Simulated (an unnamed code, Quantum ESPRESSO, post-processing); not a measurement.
Entries from a set of simulations; values are calculated unless marked as measured.

```json
{"subject": "Ballistic transmission: 2 layers of Pt in Cu(100), on the host's sites", "lattice_ang": [[2.5739, 0.0, 0.0], [0.0, 2.5739, 0.0], [0.0, 0.0, 26.5625]], "atoms": [["Cu", 0.0, 0.0, 0.0], ["Cu", 0.5, 0.5, 0.0685], ["Cu", 0.0, 0.0, 0.137], ["Cu", 0.5, 0.5, 0.2056], ["Cu", 0.0, 0.0, 0.2741], ["Cu", 0.5, 0.5, 0.3426], ["Pt", 0.0, 0.0, 0.4213], ["Pt", 0.5, 0.5, 0.5102], ["Cu", 0.0, 0.0, 0.5889], ["Cu", 0.5, 0.5, 0.6574], ["Cu", 0.0, 0.0, 0.7259], ["Cu", 0.5, 0.5, 0.7944], ["Cu", 0.0, 0.0, 0.863], ["Cu", 0.5, 0.5, 0.9315]], "method": "plane-wave DFT, PBE, GBRV ultrasoft pseudopotentials (and 3 further levels or steps)", "program": "Quantum ESPRESSO 7.5, the unnamed code and post-processing", "settings_of_one_run": "cutoff 40 Ry, smearing, Marzari-Vanderbilt smearing, smearing width 0.01 Ry, SCF threshold 1.00e-7 Ry, gbrv-pbe-1.5 potentials, 9×9×1 k-mesh, mpi ranks 4, pools 4, omp threads 1, 2 layers", "notes": "The mean rests on 15 distinct points, the heaviest weighing 0.12, and the mesh was not tested, so even the second digit is unsure. The geometry is as built, not relaxed, and the leads are short. Spin-orbit coupling is left out; depending on the atoms that carry the levels of interest, it can split and shift them by tenths of an eV to an eV or more.", "results": {"conductance_from_t_at_the_fermi_level_a_cell": "0.479 G₀", "conductance_per_area": "560 S/μm²", "lead_channels_per_spin": "0.89", "the_same_conductance_by_dft": "0.434 G₀"}}
```

Wall times in the study that this comes from, which may hold more runs than are used here (PBE, Cu6Pt, 14 atoms), on shared hosts:

| program | run | k-mesh | cutoff | hardware | wall time |
| --- | --- | --- | --- | --- | --- |
| unnamed code | SCF and transmission | 9×9×1 | 420 eV | 4 threads of Arm Neoverse V1 | 16 s |

Each time is that of one step. Some steps read the files of earlier runs, which need not all be listed here.

[Logs are printed without paths, hosts, clocks, repeated set-up lines and the standing remarks that a program may print on its own settings, such as how far it seeks lower states.]

[Hosts, paths, dates, database ids (printed as entryN), source tags and the programs' standing remarks are cut or masked in the printed files.]

[Maps of the electrostatic potential energy from the unnamed code leave out the sawtooth potential of an applied field or a dipole correction, so their vacuum need not be flat; planar profiles and work functions include it.]
